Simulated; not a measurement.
# Migration in Cs3Li2Cl5 (Imm2): H transfer from Cl to Cl, charge +1

Aim: the barrier of one jump in Cs3Li2Cl5 (Imm2) at charge +1: H transfer from Cl to Cl. The model is a cell of 60 host atoms with 1 H put in; H is the atom that moves.

Main program and level: unnamed code; plane-wave PAW DFT, PBEsol; nudged elastic band between two relaxed defect structures at fixed charge in a uniform background.

## Step 1: Starting point

The cell holds 61 atoms: 18 Cs, 12 Li, 30 Cl and 1 H. Cell: a = 12.405 Å, b = 11.479 Å, c = 12.396 Å, α = 103.4°, β = 99.6°, γ = 90.0°. It derives from Cs3Li2Cl5 (space group Imm2). Nearest the centre at fractional (0.498, 0.400, 0.494): Cl28 at 0.18 Å, H61 at 1.28 Å, Li45 at 2.29 Å, Li25 at 2.32 Å, Li34 at 2.47 Å, Li24 at 3.46 Å, Cl46 at 3.50 Å, Cl26 at 3.51 Å. The cell carries charge +1.

The cell's shortest repeat is 11.5 Å.

## Step 2: Relaxation of the start point, charge +1

A barrier is counted from a minimum, so both ends are relaxed first. Small random displacements break the symmetry of the ideal sites, so that the defect can distort if it gains by it. The charge of +1 is set by the electron count, and a uniform background keeps the cell neutral.

Input file qp1_c60k1s.start/input.yaml:

```yaml
crystal:
  lattice:
    - [-7.26281086, 0.0, 10.05667359]
    - [-9.30598675, 0.0, -6.72045129]
    - [3.53696516, -11.88043227, 0.00400056]
  atoms:
    - { symbol: Cs, position: [0.2069849, 0.17983681, 0.75369014] }
    - { symbol: Cs, position: [0.28908819, 0.30299174, 0.24630986] }
    - { symbol: Cs, position: [0.24802297, 0.49281143, 0.0] }
    - { symbol: Li, position: [0.15332259, 0.08940981, 0.43173475] }
    - { symbol: Li, position: [0.00941101, 0.37354243, 0.56826525] }
    - { symbol: Cl, position: [0.00138212, 0.16113756, 0.52008515] }
    - { symbol: Cl, position: [0.12086148, 0.0546973, 0.23701797] }
    - { symbol: Cl, position: [0.16135374, 0.40109498, 0.47991485] }
    - { symbol: Cl, position: [0.04185549, 0.43618832, 0.76298203] }
    - { symbol: Cl, position: [0.08134986, 0.24349211, 0.0] }
    - { symbol: Cs, position: [0.2069849, 0.67983681, 0.75369014] }
    - { symbol: Cs, position: [0.28908819, 0.80299174, 0.24630986] }
    - { symbol: Cs, position: [0.24802297, 0.99281143, 0.0] }
    - { symbol: Li, position: [0.15332259, 0.58940981, 0.43173475] }
    - { symbol: Li, position: [0.00941101, 0.87354243, 0.56826525] }
    - { symbol: Cl, position: [0.00138212, 0.66113756, 0.52008515] }
    - { symbol: Cl, position: [0.12086148, 0.5546973, 0.23701797] }
    - { symbol: Cl, position: [0.16135374, 0.90109498, 0.47991485] }
    - { symbol: Cl, position: [0.04185549, 0.93618832, 0.76298203] }
    - { symbol: Cl, position: [0.08134986, 0.74349211, 0.0] }
    - { symbol: Cs, position: [0.54031823, 0.17983681, 0.75369014] }
    - { symbol: Cs, position: [0.62242152, 0.30299174, 0.24630986] }
    - { symbol: Cs, position: [0.5813563, 0.49281143, 0.0] }
    - { symbol: Li, position: [0.48665592, 0.08940981, 0.43173475] }
    - { symbol: Li, position: [0.34274434, 0.37354243, 0.56826525] }
    - { symbol: Cl, position: [0.33471546, 0.16113756, 0.52008515] }
    - { symbol: Cl, position: [0.45419481, 0.0546973, 0.23701797] }
    - { symbol: Cl, position: [0.49468707, 0.40109498, 0.47991485] }
    - { symbol: Cl, position: [0.37518882, 0.43618832, 0.76298203] }
    - { symbol: Cl, position: [0.41468319, 0.24349211, 0.0] }
    - { symbol: Cs, position: [0.54031823, 0.67983681, 0.75369014] }
    - { symbol: Cs, position: [0.62242152, 0.80299174, 0.24630986] }
    - { symbol: Cs, position: [0.5813563, 0.99281143, 0.0] }
    - { symbol: Li, position: [0.48665592, 0.58940981, 0.43173475] }
    - { symbol: Li, position: [0.34274434, 0.87354243, 0.56826525] }
    - { symbol: Cl, position: [0.33471546, 0.66113756, 0.52008515] }
    - { symbol: Cl, position: [0.45419481, 0.5546973, 0.23701797] }
    - { symbol: Cl, position: [0.49468707, 0.90109498, 0.47991485] }
    - { symbol: Cl, position: [0.37518882, 0.93618832, 0.76298203] }
    - { symbol: Cl, position: [0.41468319, 0.74349211, 0.0] }
    - { symbol: Cs, position: [0.87365157, 0.17983681, 0.75369014] }
    - { symbol: Cs, position: [0.95575485, 0.30299174, 0.24630986] }
    - { symbol: Cs, position: [0.91468963, 0.49281143, 0.0] }
    - { symbol: Li, position: [0.81998926, 0.08940981, 0.43173475] }
    - { symbol: Li, position: [0.67607767, 0.37354243, 0.56826525] }
    - { symbol: Cl, position: [0.66804879, 0.16113756, 0.52008515] }
    - { symbol: Cl, position: [0.78752814, 0.0546973, 0.23701797] }
    - { symbol: Cl, position: [0.82802041, 0.40109498, 0.47991485] }
    - { symbol: Cl, position: [0.70852215, 0.43618832, 0.76298203] }
    - { symbol: Cl, position: [0.74801652, 0.24349211, 0.0] }
    - { symbol: Cs, position: [0.87365157, 0.67983681, 0.75369014] }
    - { symbol: Cs, position: [0.95575485, 0.80299174, 0.24630986] }
    - { symbol: Cs, position: [0.91468963, 0.99281143, 0.0] }
    - { symbol: Li, position: [0.81998926, 0.58940981, 0.43173475] }
    - { symbol: Li, position: [0.67607767, 0.87354243, 0.56826525] }
    - { symbol: Cl, position: [0.66804879, 0.66113756, 0.52008515] }
    - { symbol: Cl, position: [0.78752814, 0.5546973, 0.23701797] }
    - { symbol: Cl, position: [0.82802041, 0.90109498, 0.47991485] }
    - { symbol: Cl, position: [0.70852215, 0.93618832, 0.76298203] }
    - { symbol: Cl, position: [0.74801652, 0.74349211, 0.0] }
    - { symbol: H, position: [0.438142, 0.309626, 0.494221] }
total_charge: 1
basis:
  ecutwfc: 420
  xc_grid: 2
hamiltonian:
  xc: pbesol
kpoints:
  mp_grid: { grid: [1, 1, 1], shift: [0.25, 0.25, 0.25] }
scf:
  occupations: { method: fixed }
  max_iter: 150
output:
  forces: true
relax:
  f_tol: 0.02
  max_steps: 70
  random_displacement: { amplitude: 0.03, seed: 9116 }
```

Run with:

```bash
$ dft run input.yaml --threads 4 --pin off --max-ram 14131MiB --backend cpu --events-out ev --progress --plain --runs-dir out
```

Numbers of over 12 decimals in the logs are rounded to 6 here.

Log:

```text
[... repeated set-up lines and file paths are left out, and long positions are rounded to six places ...]
The last accepted step is kept in <dir> (removed where the run ends without a failure and the disk answers)
Engine: dft, aarch64-unknown-linux-gnu
Pseudopotentials: kind: paw
Pseudopotential: Cs, paw, valence charge 9, recommended cutoff 420 eV (normal), Cs.paw
Pseudopotential: Li, paw, valence charge 3, recommended cutoff 420 eV (normal), Li.paw
Pseudopotential: Cl, paw, valence charge 7, recommended cutoff 420 eV (normal), Cl.paw
Pseudopotential: H, paw, valence charge 1, recommended cutoff 420 eV (normal), H.paw
Functional definition: PBEsol
  exchange = pbesol_x
  correlation = pbesol_c
Crystal: 61 atoms, lattice volume = 1691.734 Å³
Basis set: ecut = 420 eV, 33071 PW (Γ), exchange–correlation on 180×160×180 points (8 copies of the dense FFT grid, shifted against one another)
Bands: 265, of which v1, the nominal top of the filled ones, is band 204 counted from 1 (203 counted from 0)
Symmetry: 1 space group operations
k-points: 1
Non-local potential: Cs, projectors of the file, l = 0: 3, l = 1: 2, l = 2: 2, l = 3: 2
Non-local potential: Li, projectors of the file, l = 0: 3, l = 1: 2, l = 2: 1
Non-local potential: Cl, projectors of the file, l = 0: 2, l = 1: 2, l = 2: 2
Non-local potential: H, projectors of the file, l = 0: 2, l = 1: 1
PAW form: soft (Blöchl's): semilocal exchange-correlation on the pseudo side does not see the compensation charge
PAW frozen core: Cs, regenerated for the run's functional, and the local potential with it (the file was generated under x = pbe(κ = 0.804, μ = 0.219515), c = pbe(β = 0.066725))
PAW frozen core: Cl, regenerated for the run's functional, and the local potential with it (the file was generated under x = pbe(κ = 0.804, μ = 0.219515), c = pbe(β = 0.066725))
PAW one-centre angular grid: Cs, 194 points (default); XC on 64 Gauss nodes
PAW one-centre angular grid: Li, 110 points (default); XC on 64 Gauss nodes
PAW one-centre angular grid: Cl, 110 points (default); XC on 64 Gauss nodes
PAW one-centre angular grid: H, 110 points (default); XC on 64 Gauss nodes
Initial density: superposition of atomic densities (neutral atoms scaled as one to the charged cell's electrons: chi_scale 0, normalization atom), corrected by the library's trained network
Initial wavefunctions: pseudopotential atomic-orbital guess
Functional: x = pbesol(κ = 0.804, μ = 0.123457), c = pbesol(β = 0.046)
SCF iter   1: F=—  HF=-134937.623697 eV  |F-HF|=—  |Δ(HF+E_count)|=         —  Δρ=3.05e-3  dr2=3.26e-1  ethr=1.77e-3  ⟨swp⟩=11.0  Hψ=1129  notcnv=0  defer=59
preconditioner: auto → Resta (q_TF=auto, 2.153 Å⁻¹)  ε∞=2.9  [insulator: Δε(μ)=3.798 eV  Ē_g=12.117 eV  n_scr=288 (ndim 8)  ℏωp=16.8 eV  f_vac=0.002  ε∞_Penn≈2.9]
SCF iter   2: F=—  HF=-134937.528655 eV  |F-HF|=—  |Δ(HF+E_count)|=   9.50e-2  Δρ=1.39e-3  dr2=7.33e-2  ethr=7.98e-5  ⟨swp⟩=7.0  Hψ=736  notcnv=0  defer=60
SCF iter   3: F=—  HF=-134937.503644 eV  |F-HF|=—  |Δ(HF+E_count)|=   2.50e-2  Δρ=3.60e-4  dr2=4.26e-3  ethr=1.80e-5  ⟨swp⟩=8.0  Hψ=422  notcnv=0  defer=58
automatic band count: iteration 3 solves 264 bands in place of 265: the levels show a gap, and the empty bands left out lie too high to hold charge; the band table lists the bands solved (type scf.n_extra_bands for more)
SCF iter   4: F=—  HF=-134937.504313 eV  |F-HF|=—  |Δ(HF+E_count)|=   6.69e-4  Δρ=9.15e-5  dr2=1.73e-4  ethr=1.04e-6  ⟨swp⟩=5.0  Hψ=483  notcnv=0  defer=58
SCF iter   5: F=—  HF=-134937.504359 eV  |F-HF|=—  |Δ(HF+E_count)|=   4.64e-5  Δρ=2.34e-5  dr2=1.29e-5  ethr=4.24e-8  ⟨swp⟩=2.0  Hψ=395  notcnv=0  defer=58
SCF iter   6: F=-134937.504361 eV  HF=-134937.504361 eV  |F-HF|=2.32e-7  |Δ(HF+E_count)|=   2.00e-6  Δρ=6.46e-6  dr2=8.92e-7  ethr=2.45e-9  ⟨swp⟩=4.0  Hψ=837  notcnv=0
SCF 1 converged in 6 iterations: F = -134937.504361 eV  dr2 = 8.92e-7
  greatest PAW one-centre occupation: 1.000 electrons in one spin orbital (limit 2), on the Li atom at site 24 (counted from 0), in its partial waves of l = 0
relax step   1: F+E_penalty+E_count = -134937.50436118 eV  Δ(F+E_penalty+E_count) = +0.000e0 eV  max|allowed force component| = 1.402e0 eV/Å  Δτ_max = 0.0000 Å  (6 SCF iters, dr2 threshold 1.00e-5 eV, accepted)
[... the SCF cycles and remarks between the steps are left out from here to the last step ...]
relax step   2: F+E_penalty+E_count = -134938.31908968 eV  Δ(F+E_penalty+E_count) = -8.147e-1 eV  max|allowed force component| = 7.449e-1 eV/Å  Δτ_max = 0.1948 Å  (4 SCF iters, dr2 threshold 1.00e-4 eV, accepted)
relax step   3: F+E_penalty+E_count = -134938.66305411 eV  Δ(F+E_penalty+E_count) = -3.440e-1 eV  max|allowed force component| = 6.322e-1 eV/Å  Δτ_max = 0.1901 Å  (5 SCF iters, dr2 threshold 3.47e-5 eV, accepted)
relax step   4: F+E_penalty+E_count = -134938.73546009 eV  Δ(F+E_penalty+E_count) = -7.241e-2 eV  max|allowed force component| = 8.704e-1 eV/Å  Δτ_max = 0.2000 Å  (5 SCF iters, dr2 threshold 1.00e-4 eV, accepted)
relax step   5: F+E_penalty+E_count = -134938.80706763 eV  Δ(F+E_penalty+E_count) = -7.161e-2 eV  max|allowed force component| = 3.810e-1 eV/Å  Δτ_max = 0.1403 Å  (4 SCF iters, dr2 threshold 1.00e-4 eV, accepted)
relax step   6: F+E_penalty+E_count = -134938.85829419 eV  Δ(F+E_penalty+E_count) = -5.123e-2 eV  max|allowed force component| = 1.885e-1 eV/Å  Δτ_max = 0.1944 Å  (5 SCF iters, dr2 threshold 2.78e-5 eV, accepted)
relax step   7: F+E_penalty+E_count = -134938.90843988 eV  Δ(F+E_penalty+E_count) = -5.015e-2 eV  max|allowed force component| = 9.168e-2 eV/Å  Δτ_max = 0.2000 Å  (5 SCF iters, dr2 threshold 6.81e-6 eV, accepted)
relax step   8: F+E_penalty+E_count = -134938.91420018 eV  Δ(F+E_penalty+E_count) = -5.760e-3 eV  max|allowed force component| = 1.301e-1 eV/Å  Δτ_max = 0.1225 Å  (5 SCF iters, dr2 threshold 1.99e-6 eV, accepted)
relax step   9: F+E_penalty+E_count = -134938.91898190 eV  Δ(F+E_penalty+E_count) = -4.782e-3 eV  max|allowed force component| = 1.938e-2 eV/Å  Δτ_max = 0.0508 Å  (5 SCF iters, dr2 threshold 4.01e-6 eV, accepted)
iter 1 solved again at ethr=9.72e-11 eV; its pass at ethr=3.10e-3 eV (dr2=3.97e-7 eV) is discarded
SCF iter   1: F=—  HF=-134938.918878 eV  |F-HF|=—  |Δ(HF+E_count)|=         —  Δρ=4.43e-6  dr2=3.99e-7  ethr=9.72e-11  ⟨swp⟩=1.0  Hψ=552  notcnv=0  defer=56
automatic band count: iteration 1 solves 264 bands in place of 265: the levels show a gap, and the empty bands left out lie too high to hold charge; the band table lists the bands solved (type scf.n_extra_bands for more)
SCF iter   2: F=—  HF=-134938.918982 eV  |F-HF|=—  |Δ(HF+E_count)|=   1.04e-4  Δρ=2.43e-6  dr2=1.25e-7  ethr=9.72e-11  ⟨swp⟩=2.0  Hψ=412  notcnv=0  defer=56
SCF iter   3: F=-134938.918982 eV  HF=-134938.918982 eV  |F-HF|=1.42e-8  |Δ(HF+E_count)|=   1.33e-7  Δρ=8.26e-7  dr2=1.85e-8  ethr=2.45e-11  ⟨swp⟩=4.0  Hψ=689  notcnv=0
SCF 10 converged in 3 iterations: F = -134938.918982 eV  dr2 = 1.85e-8
relax step  10: F+E_penalty+E_count = -134938.91898200 eV  Δ(F+E_penalty+E_count) = -1.056e-7 eV  max|allowed force component| = 1.938e-2 eV/Å  Δτ_max = 0.0000 Å  (3 SCF iters, accepted)
SCF converged after 3 iterations
Free energy (F): -134938.918982 eV
Harris-Foulkes:  -134938.918982 eV  (|F-HF|=1.42e-8)
Internal energy: -134938.918982 eV  (E = F + TS)
E sigma→0 (E₀):  -134938.918982 eV
Fermi energy:    2.454819 eV
--- Per-component energies (eV) ---
  E_band       = -2275.920050
  E_kinetic    = 7681.557650
  E_local      = -12179.904810  (includes V_loc(G=0)·N_el)
  E_nonlocal   = 1032.718630
  E_hartree    = 3877.124906
  E_xc         = -6441.025155
  E_vxc        = -6111.616587  (∫ρ·V_xc dr)
  E_paw        = -109194.362084  (= ΣΔE_a)
  E_vpaw       = -452.926627  (= ΣTr[D̂ρ^β])
  E_aug_tail   = 0.002065  (compensation charges beyond the density's cutoff)
  E_ewald      = -19719.978029
  E_core_change = 4.947844  (= ΣΔE_core)
  E_smearing   = -0.000000  (= −TS)
  E_closure    = 0.000000  (closes the sum)
  E_deformation_potential = 11.700840  (in the stress; not in F)
  Σ components = -134938.918982   (vs F -134938.918982, Δ=0.00e0)
--- Forces (eV/Å), atoms counted from 1 ---
  atom   1  Cs    -0.00113676     0.00237508     0.00100922
  atom   2  Cs     0.00679930     0.00218442    -0.00305541
  [... 21 atoms left out ...]
  atom  24  Li     0.00373417    -0.00141083    -0.00637652
  atom  25  Li     0.00797581     0.01446889     0.00364487
  atom  26  Cl    -0.00969998     0.00938026     0.00488582
  [... 1 atom left out ...]
  atom  28  Cl     0.00970829    -0.00443827     0.01763558
  [... 5 atoms left out ...]
  atom  34  Li    -0.00841046     0.00129281    -0.00550211
  [... 1 atom left out ...]
  atom  36  Cl     0.00641585     0.00060155     0.00421615
  [... 8 atoms left out ...]
  atom  45  Li     0.00459616     0.00075621     0.00123911
  atom  46  Cl    -0.00297197    -0.00005961    -0.00402206
  [... 9 atoms left out ...]
  atom  56  Cl     0.00462892     0.00043776     0.00314868
  [... 4 atoms left out ...]
  atom  61  H     -0.00809359    -0.01937653    -0.01221855
  max |Σ_I F_I| component: 3.03e-5 eV/Å
--- Relaxed structure (10 steps of the walk, 10 accepted, 0 SCFs on fresh bases) ---
  F+E_penalty+E_count = -134938.91898200 eV   max|allowed force component| = 1.938e-2 eV/Å
  atoms:
    - { symbol: Cs, position: [0.208619, 0.184457, 0.753095] }
    - { symbol: Cs, position: [0.286402, 0.305819, 0.236231] }
    [... 21 atoms left out ...]
    - { symbol: Li, position: [0.504483, 0.058490, 0.422674] }
    - { symbol: Li, position: [0.330531, 0.455992, 0.578592] }
    - { symbol: Cl, position: [0.355522, 0.154475, 0.510643] }
    [... 1 atom left out ...]
    - { symbol: Cl, position: [0.480978, 0.380287, 0.485315] }
    [... 5 atoms left out ...]
    - { symbol: Li, position: [0.486025, 0.644800, 0.431032] }
    [... 1 atom left out ...]
    - { symbol: Cl, position: [0.332547, 0.647994, 0.530418] }
    [... 8 atoms left out ...]
    - { symbol: Li, position: [0.683218, 0.369774, 0.571835] }
    - { symbol: Cl, position: [0.668035, 0.155109, 0.522505] }
    [... 9 atoms left out ...]
    - { symbol: Cl, position: [0.666053, 0.645804, 0.526478] }
    [... 4 atoms left out ...]
    - { symbol: H, position: [0.417447, 0.263990, 0.497830] }
```

Run time: 2.4 min. Hardware: 4 threads of Arm Neoverse V1, shared host; peak memory 2.3 GiB.

Step by step:

| step | energy less that of the first step (eV) | largest force component (eV/Å) |
| --- | --- | --- |
| 1 | 0.0000 | 1.4019 |
| 2 | -0.8147 | 0.7449 |
| 3 | -1.1587 | 0.6322 |
| 4 | -1.2311 | 0.8704 |
| 5 | -1.3027 | 0.3810 |
| 6 | -1.3539 | 0.1885 |
| 7 | -1.4041 | 0.0917 |
| 8 | -1.4098 | 0.1301 |
| 9 | -1.4146 | 0.0194 |
| 10 | -1.4146 | 0.0194 |

The atoms that moved most (Å, from the sites as typed, ahead of the random displacement, the mean shift of all atoms taken out):

| atom | dx | dy | dz | length |
| --- | --- | --- | --- | --- |
| Li25 | -0.641 | -0.121 | -0.680 | 0.943 |
| Li34 | -0.513 | 0.010 | -0.382 | 0.639 |
| H61 | 0.589 | -0.041 | 0.095 | 0.598 |
| Li24 | 0.127 | 0.110 | 0.384 | 0.419 |
| Cl38 | 0.255 | 0.102 | 0.176 | 0.326 |
| Cl28 | 0.313 | -0.062 | -0.001 | 0.319 |
| Cl26 | -0.122 | 0.114 | 0.251 | 0.301 |
| Cl36 | 0.175 | -0.121 | 0.063 | 0.222 |

Neighbours of H61 at the end:

| atom | distance (Å) |
| --- | --- |
| Cl26 | 1.526 |
| Cl28 | 1.601 |
| Li25 | 2.522 |
| Li24 | 2.630 |
| Cl46 | 3.343 |
| Li45 | 3.415 |
| Cl8 | 3.487 |
| Cs2 | 3.514 |
| Cl29 | 3.560 |

Among the atoms that came to bonding distance: Cl26–H61 1.53 Å (from 2.25).

Numbers from this step:

| Quantity | Value |
| --- | --- |
| free energy | -134938.9190 eV |
| r.m.s. move of the farther half of the atoms | 0.05961 Å |
| largest move from the ideal geometry of this structure, a common shift of the far atoms taken out | 0.9372 Å |

The relaxation gained 1.415 eV and ended with a largest force component of 0.019 eV/Å.

(Continued in part 2 of 4.)

[Logs are printed without paths, hosts, clocks, repeated set-up lines and the standing remarks that a program may print on its own settings, such as how far it seeks lower states.]

[Hosts, paths, dates, database ids (printed as entryN), source tags and the programs' standing remarks are cut or masked in the printed files.]
